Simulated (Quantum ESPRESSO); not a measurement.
# two Co on Sn sites of SnO2, 3.19 Å apart: which magnetic order is lowest, part 2 of 2

Wanted: the moments of two Co on Sn sites of SnO2, 3.19 Å apart and the energy of each order that was tried.

Quantum ESPRESSO 7.5; PBE; plane waves with GBRV 1.5 PBE potentials, no spin-orbit coupling.

So far, absolute magnetization (μB): step 2 (run 1 (ferro ++)) 2.64.

### Step 3. Start 2: antiferro +−

File pw.in:

```
&CONTROL
  calculation = 'scf'
  prefix = 'pwscf'
  outdir = './tmp'
  pseudo_dir = './pseudo'
  disk_io = 'nowf'
/
&SYSTEM
  ibrav = 0
  celldm(1) = 8
  nat = 18
  ntyp = 4
  ecutwfc = 40
  ecutrho = 280
  nbnd = 103
  occupations = 'smearing'
  smearing = 'fd'
  degauss = 0.00367493
  nspin = 2
  starting_magnetization(1) = 0.1588
  starting_magnetization(2) = 0
  starting_magnetization(3) = 0
  starting_magnetization(4) = -0.1588
/
&ELECTRONS
  conv_thr = 3.6d-08
  electron_maxstep = 150
  mixing_beta = 0.3
/
ATOMIC_SPECIES
Co1    58.9332 co_pbe_v1.2.uspp.F.UPF
Sn    118.7100 sn_pbe_v1.4.uspp.F.UPF
O      15.9990 o_pbe_v1.2.uspp.F.UPF
Co2    58.9332 co_pbe_v1.2.uspp.F.UPF
CELL_PARAMETERS alat
   1.1189540815440    0.0000000000000    0.0000000000000
   0.0000000000000    1.1189540815440    0.0000000000000
   0.0000000000000    0.0000000000000    2.2577502873966
ATOMIC_POSITIONS crystal
Co1     0.0000000000    0.0000000000    0.0000000000
Sn      0.5000000000    0.5000000000    0.1666666700
O       0.3070000000    0.3070000000    0.0000000000
O       0.6930000000    0.6930000000    0.0000000000
O       0.8070000000    0.1930000000    0.1666666700
O       0.1930000000    0.8070000000    0.1666666700
Co2     0.0000000000    0.0000000000    0.3333333300
Sn      0.5000000000    0.5000000000    0.5000000000
O       0.3070000000    0.3070000000    0.3333333300
O       0.6930000000    0.6930000000    0.3333333300
O       0.8070000000    0.1930000000    0.5000000000
O       0.1930000000    0.8070000000    0.5000000000
Sn      0.0000000000    0.0000000000    0.6666666700
Sn      0.5000000000    0.5000000000    0.8333333300
O       0.3070000000    0.3070000000    0.6666666700
O       0.6930000000    0.6930000000    0.6666666700
O       0.8070000000    0.1930000000    0.8333333300
O       0.1930000000    0.8070000000    0.8333333300
K_POINTS automatic
5 5 3 0 0 0
```

Started as:

```console
$ OMP_NUM_THREADS=1 mpirun -n 4 pw.x -nk 4 -in pw.in > pw.out
```

Output:

```text
[banner, memory and clock lines left out]
Program PWSCF v.7.5 starts

     Message from routine setup:
     using ibrav=0 with symmetry is DISCOURAGED, use correct ibrav instead

     bravais-lattice index     =            0
     lattice parameter (alat)  =       8.0000  a.u.
     unit-cell volume          =    1447.3394 (a.u.)^3
     number of atoms/cell      =           18
     number of atomic types    =            4
     number of electrons       =       162.00
     number of Kohn-Sham states=          103
     kinetic-energy cutoff     =      40.0000  Ry
     charge density cutoff     =     280.0000  Ry
     scf convergence threshold =      3.6E-08
     mixing beta               =       0.3000
     number of iterations used =            8  plain     mixing
     Exchange-correlation= SLA  PW   PBE  PBE
                           (   1   4   3   4   0   0   0)

     celldm(1)=   8.000000  celldm(2)=   0.000000  celldm(3)=   0.000000
     celldm(4)=   0.000000  celldm(5)=   0.000000  celldm(6)=   0.000000

     crystal axes: (cart. coord. in units of alat)
               a(1) = (   1.118954   0.000000   0.000000 )
               a(2) = (   0.000000   1.118954   0.000000 )
               a(3) = (   0.000000   0.000000   2.257750 )

     reciprocal axes: (cart. coord. in units 2 pi/alat)
               b(1) = (  0.893692  0.000000  0.000000 )
               b(2) = (  0.000000  0.893692  0.000000 )
               b(3) = (  0.000000  0.000000  0.442919 )

     PseudoPot. # 1 for Co read from file:
     co_pbe_v1.2.uspp.F.UPF
     Pseudo is Ultrasoft + core correction, Zval = 17.0

     PseudoPot. # 2 for Sn read from file:
     sn_pbe_v1.4.uspp.F.UPF
     Pseudo is Ultrasoft + core correction, Zval = 14.0

     PseudoPot. # 3 for O  read from file:
     o_pbe_v1.2.uspp.F.UPF
     Pseudo is Ultrasoft + core correction, Zval =  6.0

     PseudoPot. # 4 for Co read from file:
     co_pbe_v1.2.uspp.F.UPF
     Pseudo is Ultrasoft + core correction, Zval = 17.0

     atomic species   valence    mass     pseudopotential
     Co1              17.00    58.93320     Co( 1.00)
     Sn               14.00   118.71000     Sn( 1.00)
     O                 6.00    15.99900     O ( 1.00)
     Co2              17.00    58.93320     Co( 1.00)

     Starting magnetic structure
     atomic species   magnetization
     Co1             0.159
     Sn              0.000
     O               0.000
     Co2            -0.159

      4 Sym. Ops. (no inversion) found

   Cartesian axes

     site n.     atom                  positions (alat units)
         1        Co1    tau(   1) = (   0.0000000   0.0000000   0.0000000  )
         2        Sn     tau(   2) = (   0.5594770   0.5594770   0.3762917  )
         3        O      tau(   3) = (   0.3435189   0.3435189   0.0000000  )
         4        O      tau(   4) = (   0.7754352   0.7754352   0.0000000  )
         5        O      tau(   5) = (   0.9029959   0.2159581   0.3762917  )
         6        O      tau(   6) = (   0.2159581   0.9029959   0.3762917  )
         7        Co2    tau(   7) = (   0.0000000   0.0000000   0.7525834  )
         8        Sn     tau(   8) = (   0.5594770   0.5594770   1.1288751  )
         9        O      tau(   9) = (   0.3435189   0.3435189   0.7525834  )
        10        O      tau(  10) = (   0.7754352   0.7754352   0.7525834  )
        11        O      tau(  11) = (   0.9029959   0.2159581   1.1288751  )
        12        O      tau(  12) = (   0.2159581   0.9029959   1.1288751  )
        13        Sn     tau(  13) = (   0.0000000   0.0000000   1.5051669  )
        14        Sn     tau(  14) = (   0.5594770   0.5594770   1.8814586  )
        15        O      tau(  15) = (   0.3435189   0.3435189   1.5051669  )
        16        O      tau(  16) = (   0.7754352   0.7754352   1.5051669  )
        17        O      tau(  17) = (   0.9029959   0.2159581   1.8814586  )
        18        O      tau(  18) = (   0.2159581   0.9029959   1.8814586  )

     number of k points=    18  Fermi-Dirac smearing, width (Ry)=  0.0037
                       cart. coord. in units 2pi/alat
        k(    1) = (   0.0000000   0.0000000   0.0000000), wk =   0.0133333
        k(    2) = (   0.0000000   0.0000000   0.1476396), wk =   0.0266667
        k(    3) = (   0.0000000   0.1787383   0.0000000), wk =   0.0533333
        k(    4) = (   0.0000000   0.1787383   0.1476396), wk =   0.1066667
        k(    5) = (   0.0000000   0.3574767   0.0000000), wk =   0.0533333
        [... 13 further k-points ...]

     Dense  grid:   114485 G-vectors     FFT dimensions: (  48,  48, 100)

     Smooth grid:    49409 G-vectors     FFT dimensions: (  40,  40,  75)

     Check: negative core charge=   -0.000011
     Generating pointlists ...
     new r_m :   0.1999 (alat units)  1.5993 (a.u.) for type    1
     new r_m :   0.1999 (alat units)  1.5993 (a.u.) for type    2
     new r_m :   0.1999 (alat units)  1.5993 (a.u.) for type    3
     new r_m :   0.1999 (alat units)  1.5993 (a.u.) for type    4

     Initial potential from superposition of free atoms

     starting charge     155.9998, renormalised to     162.0000
     Starting wfcs are  110 randomized atomic wfcs

     Self-consistent Calculation

     iteration #  1     ecut=    40.00 Ry     beta= 0.30
     Davidson diagonalization with overlap
     ethr =  1.00E-02,  avg # of iterations =  3.1

     total energy              =   -1604.60685338 Ry
     estimated scf accuracy    <      45.36508178 Ry

     total magnetization       =     0.00 Bohr mag/cell
     absolute magnetization    =     4.72 Bohr mag/cell

     iteration #  2     ecut=    40.00 Ry     beta= 0.30
     Davidson diagonalization with overlap
     ethr =  1.00E-02,  avg # of iterations =  3.0

     total energy              =   -1615.90175673 Ry
     estimated scf accuracy    <     100.67434752 Ry

     total magnetization       =    -0.00 Bohr mag/cell
     absolute magnetization    =     0.53 Bohr mag/cell

     [... further iterations left out ...]

     iteration # 43     ecut=    40.00 Ry     beta= 0.30
     Davidson diagonalization with overlap
     ethr =  4.31E-11,  avg # of iterations =  2.0

     total energy              =   -1621.34382675 Ry
     estimated scf accuracy    <       0.00000006 Ry

     total magnetization       =     0.00 Bohr mag/cell
     absolute magnetization    =     2.56 Bohr mag/cell

     iteration # 44     ecut=    40.00 Ry     beta= 0.30
     Davidson diagonalization with overlap
     ethr =  3.68E-11,  avg # of iterations =  1.4

     Magnetic moment per site  (integrated on atomic sphere of radius R)
     atom   1 (R=0.200)  charge= 14.3049  magn=  0.8962
     atom   2 (R=0.200)  charge=  9.6776  magn=  0.0000
     atom   3 (R=0.200)  charge=  5.5766  magn=  0.0400
     atom   4 (R=0.200)  charge=  5.5766  magn=  0.0400
     atom   5 (R=0.200)  charge=  5.4749  magn= -0.0001
     atom   6 (R=0.200)  charge=  5.4749  magn= -0.0001
     atom   7 (R=0.200)  charge= 14.3037  magn= -0.8958
     atom   8 (R=0.200)  charge=  9.6790  magn=  0.0006
     atom   9 (R=0.200)  charge=  5.5770  magn= -0.0400
     atom  10 (R=0.200)  charge=  5.5770  magn= -0.0400
     atom  11 (R=0.200)  charge=  5.5884  magn= -0.0289
     atom  12 (R=0.200)  charge=  5.5884  magn= -0.0289
     atom  13 (R=0.200)  charge=  9.6772  magn= -0.0000
     atom  14 (R=0.200)  charge=  9.6774  magn= -0.0006
     atom  15 (R=0.200)  charge=  5.6811  magn= -0.0000
     atom  16 (R=0.200)  charge=  5.6811  magn= -0.0000
     atom  17 (R=0.200)  charge=  5.5888  magn=  0.0289
     atom  18 (R=0.200)  charge=  5.5888  magn=  0.0289

     End of self-consistent calculation

     [... lines left out ...]
     the Fermi energy is     8.4277 ev

!    total energy              =   -1621.34382676 Ry
     estimated scf accuracy    <          5.4E-09 Ry
     smearing contrib. (-TS)   =      -0.00605133 Ry
     internal energy E=F+TS    =   -1621.33777543 Ry

     The total energy is F=E-TS. E is the sum of the following terms:
     one-electron contribution =    -774.87156071 Ry
     hartree contribution      =     492.37261670 Ry
     xc contribution           =    -324.97843631 Ry
     ewald contribution        =   -1013.86039511 Ry

     total magnetization       =     0.00 Bohr mag/cell
     absolute magnetization    =     2.56 Bohr mag/cell

     convergence has been achieved in  44 iterations
```

Wall time 9.2 min (4 MPI ranks of Arm Neoverse V2, shared host); peak memory 1.3 GiB.

Spin moment in the atom's sphere by atom:

```tsv
atom	spin moment in the atom's sphere (μB)
Co1	0.896
Sn2	0.000
O3	0.040
O4	0.040
O5	0.000
O6	0.000
Co7	-0.896
Sn8	0.001
O9	-0.040
O10	-0.040
O11	-0.029
O12	-0.029
Sn13	0.000
Sn14	-0.001
O15	0.000
O16	0.000
O17	0.029
O18	0.029
```

This step gave:

- smearing term TS: 0.08233 eV
- magnetization: 0 μB
- absolute magnetization: 2.556 μB
- final state: antiferromagnetic

Spin density in the ac plane at fractional y = 0.000, with atoms of Co and Sn within 0.2 Å of it.

Values in e/Å³, 24 rows by 14 columns, each cell a mean:
```
 1.0  0.6  0.1  0.0  0.0  0.0  0.0  0.0  0.0  0.0  0.0  0.0  0.3  0.9
 0.1  0.0  0.0  0.0  0.0  0.0  0.0  0.0  0.0  0.0  0.0  0.0  0.0  0.1
 0.0  0.0  0.0  0.0  0.0  0.0  0.0  0.0  0.0  0.0  0.0  0.0  0.0  0.0
 0.0  0.0  0.0  0.0  0.0  0.0  0.0  0.0  0.0  0.0  0.0  0.0  0.0  0.0
 0.0  0.0  0.0  0.0  0.0  0.0  0.0  0.0  0.0  0.0  0.0  0.0  0.0  0.0
 0.0  0.0  0.0  0.0  0.0  0.0  0.0  0.0  0.0  0.0  0.0  0.0  0.0  0.0
 0.0  0.0  0.0  0.0  0.0  0.0  0.0  0.0  0.0  0.0  0.0  0.0  0.0  0.0
 0.0  0.0  0.0  0.0  0.0  0.0  0.0  0.0  0.0  0.0  0.0  0.0  0.0  0.0
 0.0  0.0  0.0  0.0  0.0  0.0  0.0  0.0  0.0  0.0  0.0  0.0  0.0  0.0
 0.0  0.0  0.0  0.0  0.0  0.0  0.0  0.0  0.0  0.0  0.0  0.0  0.0  0.0
 0.0  0.0  0.0  0.0  0.0  0.0  0.0  0.0  0.0  0.0  0.0  0.0  0.0  0.0
 0.0  0.0  0.0  0.0  0.0  0.0  0.0  0.0  0.0  0.0  0.0  0.0  0.0  0.0
 0.0  0.0  0.0  0.0  0.0  0.0  0.0  0.0  0.0  0.0  0.0  0.0  0.0  0.0
 0.0  0.0  0.0  0.0  0.0  0.0  0.0  0.0  0.0  0.0  0.0  0.0  0.0  0.0
-0.3 -0.2 -0.1  0.0  0.0  0.0  0.0  0.0  0.0  0.0  0.0  0.0 -0.1 -0.3
-2.3 -1.2 -0.2  0.0  0.0  0.0  0.0  0.0  0.0  0.0  0.0 -0.1 -0.5 -1.7
-1.1 -0.7 -0.1  0.0  0.0  0.0  0.0  0.0  0.0  0.0  0.0  0.0 -0.3 -0.9
-0.1 -0.1  0.0  0.0  0.0  0.0  0.0  0.0  0.0  0.0  0.0  0.0  0.0 -0.1
 0.0  0.0  0.0  0.0  0.0  0.0  0.0  0.0  0.0  0.0  0.0  0.0  0.0  0.0
 0.0  0.0  0.0  0.0  0.0  0.0  0.0  0.0  0.0  0.0  0.0  0.0  0.0  0.0
 0.0  0.0  0.0  0.0  0.0  0.0  0.0  0.0  0.0  0.0  0.0  0.0  0.0  0.0
 0.0  0.0  0.0  0.0  0.0  0.0  0.0  0.0  0.0  0.0  0.0  0.0  0.0  0.0
 0.2  0.2  0.1  0.0  0.0  0.0  0.0  0.0  0.0  0.0  0.0  0.0  0.1  0.2
 2.4  1.3  0.2  0.0  0.0  0.0  0.0  0.0  0.0  0.0  0.0  0.1  0.5  1.9
```
Columns run along a (4.7 Å), rows up along c (9.6 Å). Atoms in or near the plane, at fractional coordinates: Co at (0.00, 0.00), Co at (0.00, 0.33), Sn at (0.00, 0.67).

Valence density in the ac plane at fractional y = 0.000, with atoms of Co and Sn within 0.2 Å of it. It is the smooth field of the valence electrons, not physical close to the nuclei.

Ten steps, logarithmic in the rise over the least value, from '_' (0 e/Å³) to '@' (38 e/Å³), each cell a mean:
```
%%**::________________..==##
==::..__________________..--
........______________......
__......____________......__
........____________........
::....________________....::
++==::________________..--++
****--..______________..++**
**++--..______________..==**
==--..________________..::--
........______________......
__......____________........
__......____________......__
::....__________________....
**==::________________..--**
@@##--________________..++%%
%%**::________________..==##
==--..__________________::--
......________________......
__......____________......__
__......______________....__
::....__________________....
**==::________________..--++
@@##--________________..++%%
```
Columns run along a (4.7 Å), rows up along c (9.6 Å). Atoms in or near the plane, at fractional coordinates: Co at (0.00, 0.00), Co at (0.00, 0.33), Sn at (0.00, 0.67).

### Step 4. Ranking

An order is kept where moments of 0.15 μB or more survive with the typed signs; meshes match where a doubled cell samples the same k points as the first cell.

Orders:

```tsv
start	final state	typed order kept	energy over the lowest (meV a seeded atom)	largest site moment (μB)	net moment (μB a cell of the first run)	mesh matched	CPU time (s)
ferro ++	ferromagnetic	yes	0	0.8319	2.246	yes	1644
antiferro +-	antiferromagnetic	yes	25.88	0.8962	0	yes	2214
```

### Step 5. Results

| Item | Value |
| --- | --- |
| lowest state found | ferromagnetic (from ferro ++) |
| largest site moment | 0.832 μB |
| next state with moments | antiferromagnetic, 25.9 meV a seeded atom higher |

The smearing terms TS of the orders run from 34 to 41 meV a seeded atom, so the differences would change at a smaller width: an order with a larger TS is lowered more by the smearing. Only these 2 starts were compared; other wavevectors, canted and longer-period orders were not. No Hubbard term acts here. In such compounds local and semilocal functionals without one often delocalise the d electrons, and can shrink or lose moments and miss the size, sign and order of the couplings. The smearing term is large for its width, so states at the Fermi level are partly filled: at this level the cell is a metal or has a gap of a few widths at most. The cell was built by rule and the atoms were not relaxed, which can move these energies.

[Logs and program files are shortened in this print: banners, set-up blocks, solver, clock and traceback lines can be left out without a mark of their own.]

[Logs are printed without paths, hosts, clocks, repeated set-up lines and the standing remarks that a program may print on its own settings, such as how far it seeks lower states.]

[Hosts, paths, dates, database ids (printed as entryN), source tags and the programs' standing remarks are cut or masked in the printed files.]

[Where a cell is said to come from a database of computed structures, the database is the Materials Project.]
